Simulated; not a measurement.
**Sensitivity of the G0W0 gap of SnGeH2 (chair-type functionalised monolayer)**

A base run on SnGeH2 (chair-type functionalised monolayer), then changed inputs.

Main program and level: unnamed code; G0W0 on PBE, plane waves, PAW; PAW set soft_1.

In doubt: GW ran without a cut-off Coulomb interaction for the vacuum (step 4), so the values of those runs are not to be relied on.

### 1. Set-up

The cell holds 4 atoms: 1 Ge, 1 Sn and 2 H. Cell: a = 4.397 Å, b = 4.397 Å, c = 31.300 Å, α = 90.0°, β = 90.0°, γ = 120.0°. Vacuum lies along c.

The structure was relaxed with PBE. The runs that relaxed it are not among those shown. The Coulomb interaction is cut off across the vacuum.

### 2. The base run: 3×3×1 mesh, 472 empty bands, screening to 54 eV, PAW set soft_1 files

Now the one-shot GW correction: screening in the RPA, then the self-energy of the levels asked for. This step takes PAW set soft_1 files.

File input.yaml:

```yaml
crystal:
  lattice:
    - [4.397073052, 0.0, 0.0]
    - [-2.198536526, 3.8079769653, 0.0]
    - [0.0, 0.0, 31.3]
  atoms:
    - { symbol: Ge, position: [0.3333333333, 0.6666666667, 0.5153142298] }
    - { symbol: Sn, position: [0.6666666667, 0.3333333333, 0.4904890664] }
    - { symbol: H, position: [0.3333333333, 0.6666666667, 0.5649653993] }
    - { symbol: H, position: [0.6666666667, 0.3333333333, 0.4350346007] }
  periodic: [true, true, false]
kpoints:
  mp_grid: { grid: [3, 3, 1] }
hamiltonian:
  xc: pbe
  pseudopotentials: { kind: paw, paw: { folder: soft_1 } }
scf:
  occupations: { method: fixed }
gw:
  n_empty_bands: 472
  ecut_chi: 54.0
  qp_bands: [v2, c2]
  qp_kpoints: band_edges
  screening: { model: contour_deformation }
```

The run is started by

```bash
dft run input.yaml --threads 8 --pin off --max-ram 17510MiB --backend cpu --events-out ev --progress --plain --runs-dir out
```

Numbers of over 12 decimals in the logs are rounded to 6 here.

Log:

```text
Engine: dft, x86_64-unknown-linux-gnu
Pseudopotentials: kind: paw
Pseudopotential: Ge, paw, valence charge 14, recommended cutoff 420 eV (normal), soft_1/Ge.paw
Pseudopotential: Sn, paw, valence charge 14, recommended cutoff 420 eV (normal), soft_1/Sn.paw
Pseudopotential: H, paw, valence charge 1, recommended cutoff 420 eV (normal), soft_1/H.paw
Functional definition: PBE
  parameter kappa = 0.804
  parameter beta = 0.066725
  exchange = pbe_x(kappa = kappa, mu = beta*pi^2/3)
  correlation = pbe_c(beta = beta)
Crystal: 4 atoms, lattice volume = 524.086 Å³
Basis set: ecut = 420 eV, 10383 PW (Γ)
Bands: 19, of which v1, the nominal top of the filled ones, is band 15 counted from 1 (14 counted from 0)
Symmetry: 6 space group operations
Space group: P3m1 (ITA 156), of the structure as read, at distance tolerance 8.1e-5 Å
k-points: 3 of 9 (time reversal used)
Non-local potential: Ge, projectors of the file, l = 0: 2, l = 1: 2, l = 2: 3, l = 3: 1
Non-local potential: Sn, projectors of the file, l = 0: 2, l = 1: 2, l = 2: 2, l = 3: 1
Non-local potential: H, projectors of the file, l = 0: 2, l = 1: 1
PAW form: soft (Blöchl's): semilocal exchange-correlation on the pseudo side does not see the compensation charge
PAW one-centre angular grid: Ge, 590 points (default); XC on 64 Gauss nodes
PAW one-centre angular grid: Sn, 590 points (default); XC on 64 Gauss nodes
PAW one-centre angular grid: H, 110 points (default); XC on 64 Gauss nodes
Initial density: superposition of atomic densities (neutral atoms: chi_scale 0, normalization atom)
Initial wavefunctions: pseudopotential atomic-orbital guess
Functional: x = pbe(κ = 0.804, μ = 0.219515), c = pbe(β = 0.066725)
SCF iter   1: F=—  HF=-10350.629030 eV  |F-HF|=—  |Δ(HF+E_count)|=         —  Δρ=2.00e-2  dr2=2.09e0  ethr=3.10e-3  ⟨swp⟩=6.0  Hψ=290  notcnv=0  defer=6
preconditioner: auto → Resta (q_TF=auto, 1.694 Å⁻¹)  ε∞=1.3  [insulator: Δε(μ)=0.696 eV  Ē_g=8.741 eV  n_scr=34 (ndim 8)  ℏωp=5.1 eV  f_vac=0.790  ε∞_Penn≈1.3  vacuum switching on, ρ_ref=5.5e-3 e/Å³]
SCF iter   2: F=—  HF=-10350.087777 eV  |F-HF|=—  |Δ(HF+E_count)|=   5.41e-1  Δρ=7.61e-3  dr2=3.18e-1  ethr=3.10e-3  ⟨swp⟩=3.3  Hψ=113  notcnv=0  defer=4
SCF iter   3: F=—  HF=-10350.042758 eV  |F-HF|=—  |Δ(HF+E_count)|=   4.50e-2  Δρ=2.50e-3  dr2=1.61e-1  ethr=1.06e-3  ⟨swp⟩=5.0  Hψ=112  notcnv=0  defer=3
SCF iter   4: F=—  HF=-10350.016132 eV  |F-HF|=—  |Δ(HF+E_count)|=   2.66e-2  Δρ=1.06e-3  dr2=1.87e-2  ethr=5.36e-4  ⟨swp⟩=4.3  Hψ=137  notcnv=0  defer=5
SCF iter   5: F=—  HF=-10350.013258 eV  |F-HF|=—  |Δ(HF+E_count)|=   2.87e-3  Δρ=4.06e-4  dr2=8.10e-4  ethr=6.25e-5  ⟨swp⟩=3.7  Hψ=93  notcnv=0  defer=5
[...]
SCF 1 converged in 9 iterations: F = -10350.013486 eV  dr2 = 1.50e-8
[...]
NSCF: frozen V_eff on 3 k-points
G₀W₀ screening: q 1/3
[... further progress lines ...]
NSCF: frozen V_eff on 1 k-points
SCF converged after 9 iterations
Free energy (F): -10350.013486 eV
Harris-Foulkes:  -10350.013486 eV  (|F-HF|=3.17e-8)
Internal energy: -10350.013486 eV  (E = F + TS)
E sigma→0 (E₀):  -10350.013486 eV
Fermi energy:    -4.885056 eV
--- Per-component energies (eV) ---
  E_band       = -637.327641
  E_kinetic    = 286.164284
  E_local      = -37294.863022  (includes V_loc(G=0)·N_el)
  E_nonlocal   = 364.789125
  E_hartree    = 18396.606330
  E_xc         = -213.107635
  E_vxc        = -165.495459  (∫ρ·V_xc dr)
  E_paw        = -6386.645240  (= ΣΔE_a)
  E_vpaw       = -621.133280  (= ΣTr[D̂ρ^β])
  E_aug_tail   = -0.001498  (compensation charges beyond the density's cutoff)
  E_ewald      = 14497.044171
  E_smearing   = -0.000000  (= −TS)
  E_closure    = 0.000000  (closes the sum)
  Σ components = -10350.013486   (vs F -10350.013486, Δ=0.00e0)
--- Band table (eV) ---
  k-point 0: bands = [... 11 lower, -10.5910, -7.1844, -4.8851, -4.8851, -4.3033, -1.1767, -1.1014, -1.1014]
  k-point 1: bands = [... 11 lower, -11.1771, -7.9520, -7.3165, -5.9586, -3.0324, -0.9590, -0.5605, 0.4720]
  k-point 2: bands = [... 11 lower, -12.0968, -7.8568, -7.6229, -7.5141, -0.7235, -0.7178, -0.7174, 0.7804]
--- G₀W₀: contour deformation, 7 samples at zero and on the imaginary axis and 2 off it, 9 q-points, 472 empty bands' worth ---
  eigenvalues of the whole cell's RPA ε∞ on this k-mesh (on a slab, of 1 + 4πα/V) = 1.1171, 43.5791, 43.5791; static W/v taken at q = 0 is 0.257900
  gw.qp_kpoints: band_edges: 2 of 3 stored k-points solved, in 1 pass; an edge of the gap read off the rows below is read off those points alone
    valence top: of the k-points left out ik 2 came nearest to being solved in a further pass, in band 14 (counted from 1, as in the quasiparticle table): it holds the edge there only if its correction is more favourable than any solved in that band by at least 2.738 eV; those differ by 0.263 eV
    conduction bottom: of the k-points left out ik 2 came nearest to being solved in a further pass, in band 16 (counted from 1, as in the quasiparticle table): it holds the edge there only if its correction is more favourable than any solved in that band by at least 3.392 eV; those differ by 0.188 eV
    ik  band        ε_KS         Σx   Σc(E_QP)       V_xc       Z   E_QP_lin       E_QP  E_QP is
     0    14     -4.8851   -15.0117     1.6295   -13.2510  0.6616    -5.0176    -5.0162  root
     0    15     -4.8851   -15.0117     1.6295   -13.2510  0.6616    -5.0176    -5.0162  root
     0    16     -4.3033    -9.4263    -3.6115   -13.3574  0.6676    -3.9742    -3.9837  root
     0    17     -1.1767    -3.9830    -3.0561    -7.1683  0.6852    -1.0457    -1.0475  root
     1    14     -7.3165   -15.5006     2.8722   -12.2339  0.6312    -7.7308    -7.7109  root
     1    15     -5.9586   -14.5133     1.8817   -12.4432  0.6515    -6.1500    -6.1469  root
     1    16     -3.0324    -7.2849    -3.7589   -11.1757  0.6680    -2.8991    -2.9005  root
     1    17     -0.9590    -5.0617    -3.6833    -8.8998  0.6624    -0.8020    -0.8042  root
```

Run time: 23 s. Hardware: 8 threads of INTEL XEON PLATINUM 8581C at 2.10GHz (Emerald Rapids), shared host; peak memory 4.6 GiB; 2.6 min of CPU time.

This step gave:

| Property | Result |
| --- | --- |
| bands summed | 487 |
| plane waves in the screening matrix | 499 |
| q-points in the mesh | 9 |
| G0W0 gap on the mesh | 1.032 eV |
| k of the valence top | 0, 0, 0 |
| k of the conduction bottom | 0, 0, 0 |
| starting gap on the mesh | 0.5817 eV |
| Z at the valence top | 0.6616 |
| Z at the conduction bottom | 0.6676 |
| least direct G0W0 gap on the computed points | 1.032 eV |

The gap on the mesh goes from 0.58 eV to 1.03 eV, a correction of +0.45 eV. Between the two edge states, bare exchange in place of the xc potential would open the gap by 5.69 eV, and correlation takes back 5.24 eV.

### 3. Variant: taller cell

The cell differs from the one that the last finished run ended in (c 31.300 → 43.300 Å).

input.yaml, the sections that differ from step 2:

```yaml
crystal:
  lattice:
    - [4.397073052, 0.0, 0.0]
    - [-2.198536526, 3.8079769653, 0.0]
    - [0.0, 0.0, 43.3]
  atoms:
    - { symbol: Ge, position: [0.3333333333, 0.6666666667, 0.5110701014] }
    - { symbol: Sn, position: [0.6666666667, 0.3333333333, 0.493124891] }
    - { symbol: H, position: [0.3333333333, 0.6666666667, 0.5469611316] }
    - { symbol: H, position: [0.6666666667, 0.3333333333, 0.4530388684] }
  periodic: [true, true, false]
gw:
  n_empty_bands: 653
  ecut_chi: 54.0
  qp_bands: [v2, c2]
  qp_kpoints: band_edges
  screening: { model: contour_deformation }
# kpoints, hamiltonian, scf: as in step 2
```

Log:

```text
[...]
Crystal: 4 atoms, lattice volume = 725.013 Å³
Basis set: ecut = 420 eV, 14287 PW (Γ)
Bands: 19, of which v1, the nominal top of the filled ones, is band 15 counted from 1 (14 counted from 0)
[... 1 set-up line left out ...]
[...]
k-points: 3 of 9 (time reversal used)
[...]
SCF iter   1: F=—  HF=-10350.628154 eV  |F-HF|=—  |Δ(HF+E_count)|=         —  Δρ=1.70e-2  dr2=2.08e0  ethr=3.10e-3  ⟨swp⟩=6.3  Hψ=294  notcnv=0  defer=6
[...]
SCF iter   9: F=-10350.013463 eV  HF=-10350.013463 eV  |F-HF|=2.47e-8  |Δ(HF+E_count)|=  8.44e-10  Δρ=1.72e-6  dr2=1.77e-8  ethr=3.33e-10  ⟨swp⟩=15.3  Hψ=302  notcnv=0
SCF 1 converged in 9 iterations: F = -10350.013463 eV  dr2 = 1.77e-8
[...]
NSCF: frozen V_eff on 3 k-points
G₀W₀ screening: q 1/3
[... further progress lines ...]
[...]
SCF converged after 9 iterations
Free energy (F): -10350.013463 eV
[...]
Internal energy: -10350.013463 eV  (E = F + TS)
E sigma→0 (E₀):  -10350.013463 eV
Fermi energy:    -4.885053 eV
[...]
--- Band table (eV) ---
  k-point 0: bands = [... 11 lower, -10.5910, -7.1844, -4.8851, -4.8851, -4.3033, -1.1767, -1.1014, -1.1014]
  k-point 1: bands = [... 11 lower, -11.1771, -7.9521, -7.3165, -5.9586, -3.0324, -0.9591, -0.5605, 0.4717]
  k-point 2: bands = [... 11 lower, -12.0968, -7.8568, -7.6229, -7.5141, -0.7235, -0.7178, -0.7175, 0.7804]
[...]
0    14     -4.8851   -15.0116     1.6265   -13.2509  0.6615    -5.0207    -5.0192  root
     0    15     -4.8851   -15.0116     1.6265   -13.2509  0.6615    -5.0207    -5.0192  root
     0    16     -4.3033    -9.4263    -3.6135   -13.3575  0.6676    -3.9764    -3.9857  root
     0    17     -1.1767    -3.9827    -3.0569    -7.1678  0.6852    -1.0467    -1.0485  root
     1    14     -7.3165   -15.5006     2.8703   -12.2339  0.6312    -7.7331    -7.7129  root
     1    15     -5.9586   -14.5133     1.8789   -12.4432  0.6514    -6.1529    -6.1497  root
     1    16     -3.0324    -7.2849    -3.7609   -11.1757  0.6680    -2.9011    -2.9025  root
     1    17     -0.9591    -5.0618    -3.6845    -8.9000  0.6624    -0.8032    -0.8054  root
```

Wall time 50 s (8 threads); peak memory 8.6 GiB.

The G0W0 gap on the mesh is 1.034 eV.

Against the base:

| setting | base | variant |
| --- | --- | --- |
| empty bands | 472 | 653 |
| cell height (Å) | 31.3 | 43.3 |

| quantity | variant | base |
| --- | --- | --- |
| starting gap on the mesh | 0.582 | 0.582 |
| G0W0 gap on the mesh | 1.034 | 1.032 |
| least direct G0W0 gap on the computed points | 1.034 | 1.032 |
| Z at the valence top | 0.662 | 0.662 |
| Z at the conduction bottom | 0.668 | 0.668 |

### 4. Variant: repeated sheets, Coulomb interaction not cut

The cell differs from the one that the last finished run ended in (c 43.300 → 28.000 Å).

input.yaml, the sections that differ from step 3:

```yaml
crystal:
  lattice:
    - [4.397073052, 0.0, 0.0]
    - [-2.198536526, 3.8079769653, 0.0]
    - [0.0, 0.0, 28.0]
  atoms:
    - { symbol: Ge, position: [0.3333333333, 0.6666666667, 0.5171191211] }
    - { symbol: Sn, position: [0.6666666667, 0.3333333333, 0.489368135] }
    - { symbol: H, position: [0.3333333333, 0.6666666667, 0.5726220357] }
    - { symbol: H, position: [0.6666666667, 0.3333333333, 0.4273779643] }
  periodic: [true, true, true]
gw:
  n_empty_bands: 422
  ecut_chi: 54.0
  qp_bands: [v2, c2]
  qp_kpoints: band_edges
  screening: { model: contour_deformation }
# kpoints, hamiltonian, scf: as in step 3
```

Log:

```text
[...]
Crystal: 4 atoms, lattice volume = 468.831 Å³
Basis set: ecut = 420 eV, 9231 PW (Γ)
Bands: 19, of which v1, the nominal top of the filled ones, is band 15 counted from 1 (14 counted from 0)
[... 1 set-up line left out ...]
[...]
k-points: 3 of 9 (time reversal used)
[...]
SCF iter   1: F=—  HF=-10350.626537 eV  |F-HF|=—  |Δ(HF+E_count)|=         —  Δρ=2.11e-2  dr2=2.08e0  ethr=3.10e-3  ⟨swp⟩=5.0  Hψ=273  notcnv=0  defer=3
[...]
SCF iter   9: F=-10350.013534 eV  HF=-10350.013534 eV  |F-HF|=2.46e-8  |Δ(HF+E_count)|=   8.83e-8  Δρ=1.75e-6  dr2=1.37e-8  ethr=3.33e-10  ⟨swp⟩=7.7  Hψ=257  notcnv=0
SCF 1 converged in 9 iterations: F = -10350.013534 eV  dr2 = 1.37e-8
[...]
G₀W₀ screening: q 1/3
[... further progress lines ...]
[...]
SCF converged after 9 iterations
Free energy (F): -10350.013534 eV
[...]
Internal energy: -10350.013534 eV  (E = F + TS)
E sigma→0 (E₀):  -10350.013534 eV
Fermi energy:    -3.295519 eV
[...]
--- Band table (eV) ---
  k-point 0: bands = [... 11 lower, -9.0016, -5.5953, -3.2955, -3.2955, -2.7136, 0.4144, 0.4880, 0.4880]
  k-point 1: bands = [... 11 lower, -9.5878, -6.3621, -5.7277, -4.3691, -1.4429, 0.6300, 1.0295, 2.0641]
  k-point 2: bands = [... 11 lower, -10.5080, -6.2661, -6.0335, -5.9261, 0.8657, 0.8714, 0.8717, 2.3705]
[...]
0    14     -3.2955   -15.0330     1.6513   -13.2509  0.6735    -3.4274    -3.4263  root
     0    15     -3.2955   -15.0330     1.6513   -13.2509  0.6735    -3.4274    -3.4263  root
     0    16     -2.7136    -9.4206    -3.6085   -13.3584  0.6797    -2.3762    -2.3843  root
     0    17      0.4144    -3.9458    -3.0891    -7.1963  0.6973     0.5783     0.5758  root
     1    14     -5.7277   -15.5577     2.9023   -12.2349  0.6421    -6.1682    -6.1482  root
     1    15     -4.3691   -14.5350     1.9017   -12.4432  0.6630    -4.5617    -4.5592  root
     1    16     -1.4429    -7.2790    -3.7620   -11.1761  0.6802    -1.3065    -1.3078  root
     1    17      0.6300    -5.0256    -3.6993    -8.9005  0.6740     0.8080     0.8056  root
```

Elapsed: 16 s, on 8 threads; peak memory 3.7 GiB.

Against the base:

| setting | base | variant |
| --- | --- | --- |
| empty bands | 472 | 422 |
| cell height (Å) | 31.3 | 28.0 |
| Coulomb cut-off | across the vacuum | none |

| quantity | variant | base |
| --- | --- | --- |
| starting gap on the mesh | 0.582 | 0.582 |
| G0W0 gap on the mesh | 1.042 | 1.032 |
| least direct G0W0 gap on the computed points | 1.042 | 1.032 |
| Z at the valence top | 0.674 | 0.662 |
| Z at the conduction bottom | 0.680 | 0.668 |

### 5. Results

* base: 1.03 eV, 23 s
* taller cell: 1.03 eV, 50 s
* repeated sheets, Coulomb interaction not cut: 1.04 eV, 16 s

What this shows: Taller cell: the gap moves by +0.001 eV and the time by a factor of 2.1. The variant differs from the base in empty bands and cell height together, so the change can't be laid to one of them. Repeated sheets, Coulomb interaction not cut: the gap moves by +0.01 eV; such settings are too crude to quote. The variant differs from the base in empty bands, cell height and Coulomb cut-off together, so the change can't be laid to one of them. All runs here use a coarse mesh and modest cutoffs; they test settings and are not final values. The mesh in the plane is coarse for a sheet; gap and any exciton binding can still move on denser ones. The many-body steps are scalar-relativistic: spin-orbit coupling is not in them.

[Paths, hosts, dates, memory and timing lines, banners, echoed tables and standing remarks are left out of the program output.]

[Logs are printed without paths, hosts, clocks, repeated set-up lines and the standing remarks that a program may print on its own settings, such as how far it seeks lower states.]

[Runs of the session that timed out or met a known fault of the program may be left out.]

[Cells called generated may have been cut or substituted from an entry of the Crystallography Open Database or the Materials Project.]

[Hosts, paths, dates, database ids (printed as entryN), source tags and the programs' standing remarks are cut or masked in the printed files.]
